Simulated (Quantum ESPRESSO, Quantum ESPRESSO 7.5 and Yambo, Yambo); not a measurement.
## Beyond one shot: CaClF (1T monolayer (Janus))

Aim: iterate the self-energy on CaClF (1T monolayer (Janus)) and follow the gap from cycle to cycle.

Method: PBE and many-body steps on it, plane waves, in Quantum ESPRESSO 7.5 and Yambo 5.3.0.

## (1) The starting structure

The cell holds 3 atoms: 1 Ca, 1 F and 1 Cl. Cell: a = 3.806 Å, b = 3.806 Å, c = 15.000 Å, α = 90.0°, β = 90.0°, γ = 120.0°. Vacuum lies along c.

The structure was relaxed with PBE. The runs that relaxed it are not among those shown.

## (2) Empty states on the mesh, 6×6×1 mesh, 100 bands

This step: Quantum ESPRESSO 7.5; DFT, PBE, plane waves, norm-conserving pseudopotentials.

The sums over transitions need many empty states on a uniform mesh; this step solves for them.

pw.in reads:

```
&control
  calculation = 'nscf'
  prefix = 'x'
  outdir = 'o'
  pseudo_dir = 'pseudo'
/
&system
  ibrav = 0
  nat = 3
  ntyp = 3
  ecutwfc = 72.0
  nbnd = 100
  force_symmorphic = .true.
/
&electrons
  conv_thr = 1e-9
  electron_maxstep = 80
  diago_full_acc = .true.
  diago_thr_init = 5e-6
/
ATOMIC_SPECIES
  Ca 40.078 Ca.upf
  F 18.998 F.upf
  Cl 35.45 Cl.upf
CELL_PARAMETERS angstrom
  3.8064539157 0.0000000001 0.0000000000
  -1.9032269579 3.2964857893 0.0000000000
  0.0000000000 0.0000000000 15.0000000000
ATOMIC_POSITIONS crystal
  Ca 0.0000000000 0.0000000000 0.5162983873
  F 0.3333333333 0.6666666667 0.5725748169
  Cl 0.6666666667 0.3333333333 0.4111267958
K_POINTS automatic
  6 6 1 0 0 0
```

Command:

```console
$ OMP_NUM_THREADS=1 mpirun -n 4 pw.x -nk 4 -in pw.in > pw.out
```

The program printed:

```text
Program PWSCF v.7.5 starts

     This program is part of the open-source Quantum ESPRESSO suite
     for quantum simulation of materials; please cite
         "P. Giannozzi et al., J. Phys.:Condens. Matter 21 395502 (2009);
         "P. Giannozzi et al., J. Phys.:Condens. Matter 29 465901 (2017);
         "P. Giannozzi et al., J. Chem. Phys. 152 154105 (2020);
     in publications or presentations arising from this work. More details at

     Atomic positions and unit cell read from directory:
     o/x.save/

     Message from routine setup:
[...]
k =-0.0000 0.3849 0.0000 ( 13097 PWs)   bands (ev):

[...]
28.2574  28.5221  29.1998  29.2815  29.6624  29.9162  30.0390  30.4396
    30.6385  30.9586  31.2524  31.3312  31.5227  32.0826  32.1273  32.5331
    32.6297  32.8281  32.8785  33.1908

          k = 0.0000-0.5774 0.0000 ( 13102 PWs)   bands (ev):

     [... further k-points ...]

     highest occupied, lowest unoccupied level (ev):    -4.0302    1.1207

     XML data file, pseudopotentials, collected wavefunctions

=------------------------------------------------------------------------------=
   JOB DONE.
=------------------------------------------------------------------------------=
```

Wall time 24 s (4 MPI ranks of Arm Neoverse V2, shared host); peak memory 0.76 GiB; 95 s of CPU time.

This step gave:

* gap: 5.151 eV
* k of the valence top: 0, 0, 0
* k of the conduction bottom: 0, 0, 0
* least direct gap: 5.151 eV
* k points computed: 7
* lowest point of the top converged band, above the valence top: 37.22 eV

On this mesh the gap is 5.151 eV.

The density comes from a self-consistent run that is not shown.

## (3) Conversion and set-up

This step: Yambo 5.3.0; conversion and set-up on PBE, plane waves, norm-conserving pseudopotentials.

The states are converted to the many-body program's format and the q mesh is built.

Command:

```console
$ (cd o/x.save; p2y > p2y.log; mv SAVE ../..); yambo > setup.log
```

The program printed:

```text
 Yambo, version 5.3.0

 [02] CORE Variables Setup
 =========================

  [02.01] Unit cells
  ==================

  Cell kind             :  HCP
  Atoms in the cell     :  Ca  F  Cl
  number of Ca atoms    :  1
  number of F  atoms    :  1
  number of Cl atoms    :  1

  List of atomic masses
  Mass of Ca    :  40.07800
  Mass of F     :  18.99800
  Mass of Cl    :  35.45000

  List of atomic coordinates    : [cc]
  Ca1       :   0.00000   0.00000  14.63494  order 1
  F1       : -0.42265E-09   4.1530       16.230      order 2
[...]
BZ  Q-points                                      :   36

 K/Q-points units:
 rlu = crystal or reduced units; cc = cartesian coordinates; iku = interal k-units

 Q [1]          [rlu]:  0.000000  0.000000  0.000000
 Q [2]          [rlu]:  0.59355E-17  0.16667       0.0000
 Q [3]          [rlu]:  0.11871E-16  0.33333       0.0000
 Q [4]          [rlu]: -0.17807E-16 -0.50000       0.0000
 Q [5]          [rlu]:  0.166667  0.166667  0.000000
 Q [6]          [rlu]:  0.166667  0.333333  0.000000
 Q [7]          [rlu]:  0.333333  0.333333  0.000000

  [03.01] X indexes
  =================

   [03.01.01] Sigma indexes
   ========================

 [06] Game Over & Game summary
```

## (4) G0W0

Now the one-shot GW correction: screening in the RPA, then the self-energy of the levels asked for.

This step: G0W0 on PBE, plane waves, norm-conserving pseudopotentials.

gw1.in reads:

```
HF_and_locXC
gw0
dyson
ppa
em1d
rim_cut
rim_w
RandQpts= 3000000
RandGvec= 100 RL
CUTGeo= "slab z"
RandGvecW= 9 RL
EXXRLvcs= 72 Ry
VXCRLvcs= 288 Ry
Chimod= "HARTREE"
% BndsRnXp
 1 | 100 |
%
NGsBlkXp= 8 Ry
% LongDrXp
 1 | 1 | 0 |
%
% GbndRnge
 1 | 100 |
%
DysSolver= "n"
ExtendOut
PPAPntXp= 27.21138 eV
% QPkrange
 1 | 7 | 7 | 17 |
%
```

Command:

```console
$ OMP_NUM_THREADS=1 mpirun -n 4 yambo -F gw1.in -J gw1 -C gw1 > gw1.log
```

The program printed:

```text
 Yambo, version 5.3.0

 [02] CORE Variables Setup
 =========================

  [... cell, symmetries and grids as in the set-up ...]

  [02.05] Energies & Occupations
  ==============================

  [X] === General ===
  [X] Electronic Temperature                        :  0.000000  0.000000 [eV K]
  [X] Bosonic    Temperature                        :  0.000000  0.000000 [eV K]
  [X] Finite Temperature mode                       : no
  [X] El. density                                   :  0.12751E+24 [cm-3]
  [X] Fermi Level                                   : -4.030208 [eV]

  [X] === Gaps and Widths ===
  [X] Conduction Band Min                           :  5.150932 [eV]
  [X] Valence Band Max                              :  0.000000 [eV]
  [X] Filled Bands                                  :  12
  [X] Empty Bands                                   :   13  100
  [X] Direct Gap                                    :  5.150932 [eV]
  [X] Direct Gap localized at k                     :  1
  [X] Indirect Gap                                  :  5.150932 [eV]
  [X] Indirect Gap between kpts                     :  1  1
  [X] Last valence band width                       :  0.613013 [eV]
  [X] 1st conduction band width                     :  1.288555 [eV]

 [03] Transferred momenta grid and indexing
 ==========================================

 IBZ Q-points                                      :   7
 BZ  Q-points                                      :   36

 K/Q-points units:
 rlu = crystal or reduced units; cc = cartesian coordinates; iku = interal k-units

 Q [1]          [rlu]:  0.000000  0.000000  0.000000
 Q [2]          [rlu]:  0.59355E-17  0.16667       0.0000
 Q [3]          [rlu]:  0.11871E-16  0.33333       0.0000
 Q [4]          [rlu]: -0.17807E-16 -0.50000       0.0000
 Q [5]          [rlu]:  0.166667  0.166667  0.000000
 Q [6]          [rlu]:  0.166667  0.333333  0.000000
 Q [7]          [rlu]:  0.333333  0.333333  0.000000

 [04] Coloumb potential Random Integration (RIM)
 ===============================================

 Performing RIM of v_slab

  [04.01] RIM initialization
  ==========================

  * Diagonal components only detected *

  8 x (sBL volume)        :  0.043398 [a.u.]
  sBZ random points       :  3000000
  Points outside the sBZ  :  24001124
  RL volume               :  0.195290 [a.u.]
  Integrated volume       :  0.195281 [a.u.]

  [04.02] RIM integrals
  =====================

  Gamma point sphere radius             :  0.039472 [a.u.]
  Points outside the sphere             :  2398760
  [Int_sBZ(q=0) 1/q^2]*(Vol_sBZ)^(-1/3) =:  7.498686
                                 should be <:  7.795600

  Summary of Coulomb integrals for non-metallic bands |Q|[au] RIM/Bare

  Q [1] 0.100000E-4 0.961913 * Q [2] 0.168104 1.001884
  Q [5] 0.291165 1.025562 * Q [3] 0.336208 1.024165
  Q [6] 0.444762 1.017687 * Q [4] 0.504313 1.014736
  Q [7] 0.582330 1.011213
  Non-periodic chartesian directions : none
  Optical renormalization            :  28.34589 [au]
  Polarizability dimension           : length

 [05] Coloumb potential CutOffslab
 =================================

 Cut directionsZ
 Slab Cutoff:Z
 Symmetry test passed : yes

 [06] Dipoles
 ============

  [06.01] Setup: observables and procedures
  =========================================

 [07] Dynamic Dielectric Matrix (PPA)
 ====================================

 [WR./gw1//ndb.pp]---------------------------------------------------------------
  Brillouin Zone Q/K grids (IBZ/BZ)                :    7   36    7   36
  RL vectors                                       :  15819 [WF]
  Coulomb cutoff potential                         : slab z
  Electronic Temperature                           :  0.000000 [K]
  Bosonic    Temperature                           :  0.000000 [K]
  PPA    diel. fun.  energies                      : Perdew, Burke & Ernzerhof(X)+Perdew, Burke & Ernzerhof(C)
  wavefunctions                                    : Perdew, Burke & Ernzerhof(X)+Perdew, Burke & Ernzerhof(C)
[...]
<8|nlXC|8> = -28.49816 -0.30608E-16 <8|lXC|8> = -21.00246  0.37763E-15
 <9|nlXC|9> = -27.25667  0.70454E-17 <9|lXC|9> = -19.74858  0.75527E-15
 <10|nlXC|10> = -19.31951 -0.10996E-16 <10|lXC|10> = -14.40076  0.18882E-15
 <11|nlXC|11> = -19.28955  0.25131E-17 <11|lXC|11> = -14.83698  0.37763E-15
 <12|nlXC|12> = -19.28955 -0.16094E-16 <12|lXC|12> = -14.83698  0.37763E-15
[...]
Corrections @ K [2] :  [eV]
[...]
Corrections @ K [3] :  [eV]
[...]
Corrections @ K [4] :  [eV]
[...]
Corrections @ K [5] :  [eV]
[...]
Corrections @ K [6] :  [eV]
[...]
Corrections @ K [7] :  [eV]
[...]
<15|nlXC|15> = -7.920676 -0.14459E-17 <15|lXC|15> = -15.15199 -0.47204E-16
 <16|nlXC|16> = -8.000298 -0.28225E-18 <16|lXC|16> = -15.23790 -0.26552E-16
 <17|nlXC|17> = -8.776605  0.18761E-18 <17|lXC|17> = -16.51704 -0.23602E-16

  [08.01] Hartree-Fock occupations report
  =======================================

  [Hartree-Fock] === General ===
  [Hartree-Fock] Electronic Temperature             :  0.000000  0.000000 [eV K]
  [Hartree-Fock] Bosonic    Temperature             :  0.000000  0.000000 [eV K]
  [Hartree-Fock] Finite Temperature mode            : no
  [Hartree-Fock] El. density                        :  0.12751E+24 [cm-3]
  [Hartree-Fock] Fermi Level                        : -4.030208 [eV]

  [Hartree-Fock] === Gaps and Widths ===
  [Hartree-Fock] Conduction Band Min                :  8.188493 [eV]
  [Hartree-Fock] Valence Band Max                   : -4.452572 [eV]
  [Hartree-Fock] Filled Bands                       :  12
  [Hartree-Fock] Empty Bands                        :   13  100
  [Hartree-Fock] Direct Gap                         :  12.64106 [eV]
  [Hartree-Fock] Direct Gap localized at k          :  1
  [Hartree-Fock] Indirect Gap                       :  12.64106 [eV]
  [Hartree-Fock] Indirect Gap between kpts          :  1  1
  [Hartree-Fock] Last valence band width            :  0.761949 [eV]
  [Hartree-Fock] 1st conduction band width          :  4.397188 [eV]

 [09] Dyson equation: Newton solver
 ==================================

  [09.01] RIM-W interpolation
  ===========================

  [WARNING] RIM-W works only for 2D semiconductors with slab cutoff
  Found compatible q grid: 2D
  q_min[ 1 ]:  0.16667      0.41685E-11   0.0000     [rlu]
   0.166667  0.083333  0.000000 [iku]
  q_min[ 2 ]:  0.59355E-17  0.16667       0.0000     [rlu]
  -0.50559E-11  0.16667       0.0000     [iku]
  G-vectors :   9
  G-vectors loaded:   63
  Number of interpolated frequencies:  2

  Evaluating coefficients q = 0
  Evaluating coefficients q = 0

  [09.02] RIM-W integrals
  =======================

  8 x (sBL volume)        :  0.043398 [a.u.]
  sBZ random points       :  3000000
  Points outside the sBZ  :  24001124
  RL volume               :  0.195290 [a.u.]
  Integrated volume       :  0.195281 [a.u.]

  [09.03] RIM integrals
  =====================

  Comparison between head Wc = W - v averages: < Wc > [au] RIM-W/RIM

   < -Wc [Q = 1] > 0.982882E-2 0.477925E-5 * < -Wc [Q = 2] > 0.002549 0.002454
   < -Wc [Q = 3] > 0.537349E-3 0.529360E-3 * < -Wc [Q = 4] > 0.194632E-3 0.192938E-3
   < -Wc [Q = 5] > 0.758594E-3 0.745748E-3 * < -Wc [Q = 6] > 0.269385E-3 0.266964E-3
   < -Wc [Q = 7] > 0.134386E-3 0.133737E-3

  Comparison between head Wc = W - v averages: < Wc > [au] RIM-W/RIM

   < -Wc [G = 1,G`=0] > 0.982882E-2 0.477925E-5 * < -Wc [G = 2,G`=0] >-0.001073 0.000000
   < -Wc [G = 3,G`=0] >-0.001073 0.000000 * < -Wc [G = 4,G`=0] > 0.475442E-4  0.00000
   < -Wc [G = 5,G`=0] > 0.475527E-4  0.00000 * < -Wc [G = 6,G`=0] > 0.213971E-4  0.00000
   < -Wc [G = 7,G`=0] > 0.213833E-4  0.00000 * < -Wc [G = 8,G`=0] >-0.110512E-4  0.00000
   < -Wc [G = 9,G`=0] >-0.110490E-4  0.00000

 [10] G0W0 (W PPA)
 =================

 [  GW  ] Bands range     :    1  100
 [GW/PPA] G damping       :  0.100000 [eV]

 QP @ state[ 1 ] K range:   1   7
 QP @ state[ 1 ] b range:   7  17

  Sc/G bands                                       :    1  100
  Sc/G damping                                     :  0.100000 ev
  Sc bands terminator                              : no
  Sx RL components                                 :  13109

  QP @ state[ 1 ] K range                          :   1   7
  QP @ state[ 1 ] b range                          :   7  17
  GF energies kind                                 : Perdew, Burke & Ernzerhof(X)+Perdew, Burke & Ernzerhof(C)
  GF WF`s kind                                     : Perdew, Burke & Ernzerhof(X)+Perdew, Burke & Ernzerhof(C)
  Xs energies kind                                 : Perdew, Burke & Ernzerhof(X)+Perdew, Burke & Ernzerhof(C)
  Xs WF`s kind                                     : Perdew, Burke & Ernzerhof(X)+Perdew, Burke & Ernzerhof(C)

 [14] Game Over & Game summary
```

Numbers from this step:

```yaml
g0w0_gap_on_the_mesh: 8.539 eV
starting_gap_on_the_mesh: 5.151 eV
k_of_the_valence_top: 0, 0, 0
k_of_the_conduction_bottom: 0, 0, 0
least_direct_g0w0_gap_on_the_computed_points: 8.539 eV
z_at_the_valence_top: 0.8347
z_at_the_conduction_bottom: 0.9169
```

The gap on the mesh goes from 5.15 eV to 8.54 eV, a correction of +3.39 eV.

[end of part 1 of 2]

[Paths, hosts, dates, memory and timing lines, banners, echoed tables and standing remarks are left out of the program output.]

[Logs are printed without paths, hosts, clocks, repeated set-up lines and the standing remarks that a program may print on its own settings, such as how far it seeks lower states.]

[Runs of the session that timed out or met a known fault of the program may be left out.]

[Hosts, paths, dates, database ids (printed as entryN), source tags and the programs' standing remarks are cut or masked in the printed files.]
